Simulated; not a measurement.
# Calculated records

## Simulated STM of Ni monolayer on Ta(110), started ferromagnetic

The cell holds 10 atoms: 8 Ta and 2 Ni. Cell: a = 4.681 Å, b = 3.310 Å, c = 25.982 Å, α = 90.0°, β = 90.0°, γ = 90.0°. Vacuum lies along c.

```xyz
10
Lattice="4.6810 0.0000 0.0000 0.0000 3.3100 0.0000 0.0000 0.0000 25.9821" Properties=species:S:1:pos:R:3
Ta    0.0000    0.0000    8.5000
Ta    2.3405    1.6550    8.5000
Ta    0.0000    1.6550   10.8405
Ta    2.3405    0.0000   10.8405
Ta    0.0000    0.0000   13.1740
Ta    2.3405    1.6550   13.1740
Ta    0.0000    1.6550   15.5207
Ta    2.3405    0.0000   15.5207
Ni    0.0000    0.0000   17.3709
Ni    2.3405    1.6550   17.3709
```

```yaml
method: plane-wave DFT, PBE, built-in PAW; Tersoff-Hamann images (and 1 further level or step)
program: unnamed code
settings_of_one_run: cutoff 420 eV, 14×18×1 k-mesh, Fermi-Dirac occupations, smearing width 0.05 eV, collinear spin, surface Ni monolayer on Ta(110), started ferromagnetic, biases (-0.2, -0.7, -1.5, 0.2, 0.7, 1.5) V, heights (3, 4.5) Å, PAW set soft 2, starting moments 0 0 0 0 0 0 0 0 3 3 μB
cost: 4 runs, 6.5 min in all on 4 threads of AMD EPYC 9B45 (Zen 5), shared host (the runs of this entry)
notes: The program’s warnings: given moment on shells, published levels not confirmed and seeded moment not kept. The in-plane cell was held at the value typed in, not relaxed. Spin-orbit coupling is left out, which matters for the bands of elements this heavy.
work_function: 4.06 eV
filled_states_sample_bias_minus_0p2_v_setpoint_the_mean_density_at_3_a: corrugation 0.097 Å, highest over Ni
filled_states_sample_bias_minus_0p2_v_setpoint_the_mean_density_at_4p5_a: corrugation 0.019 Å, highest over Ni
filled_states_sample_bias_minus_0p7_v_setpoint_the_mean_density_at_3_a: corrugation 0.13 Å, highest over Ni
filled_states_sample_bias_minus_0p7_v_setpoint_the_mean_density_at_4p5_a: corrugation 0.027 Å, highest over Ni
filled_states_sample_bias_minus_1p5_v_setpoint_the_mean_density_at_3_a: corrugation 0.088 Å, highest over Ni
filled_states_sample_bias_minus_1p5_v_setpoint_the_mean_density_at_4p5_a: corrugation 0.013 Å, highest over Ni
empty_states_sample_bias_plus_0p2_v_setpoint_the_mean_density_at_3_a: corrugation 0.057 Å, highest over Ni
empty_states_sample_bias_plus_0p2_v_setpoint_the_mean_density_at_4p5_a: corrugation 0.0077 Å, too flat to name a site
empty_states_sample_bias_plus_0p7_v_setpoint_the_mean_density_at_3_a: corrugation 0.052 Å, highest over Ni
empty_states_sample_bias_plus_0p7_v_setpoint_the_mean_density_at_4p5_a: corrugation 0.0081 Å, too flat to name a site
empty_states_sample_bias_plus_1p5_v_setpoint_the_mean_density_at_3_a: corrugation 0.049 Å, highest over Ni
empty_states_sample_bias_plus_1p5_v_setpoint_the_mean_density_at_4p5_a: corrugation 0.0073 Å, too flat to name a site
```

The bright spots lie over Ni in the filled states and over Ni in the empty states, with corrugations from 0.0073 to 0.13 Å. Between 3 and 5 Å the density falls as exp(−2κz) with κ from 0.99 to 1.19 Å⁻¹, so the current drops by a factor of 7.2 to 11 per ångström.

[Logs are printed without paths, hosts, clocks, repeated set-up lines and the standing remarks that a program may print on its own settings, such as how far it seeks lower states.]

[Hosts, paths, dates, database ids (printed as entryN), source tags and the programs' standing remarks are cut or masked in the printed files.]
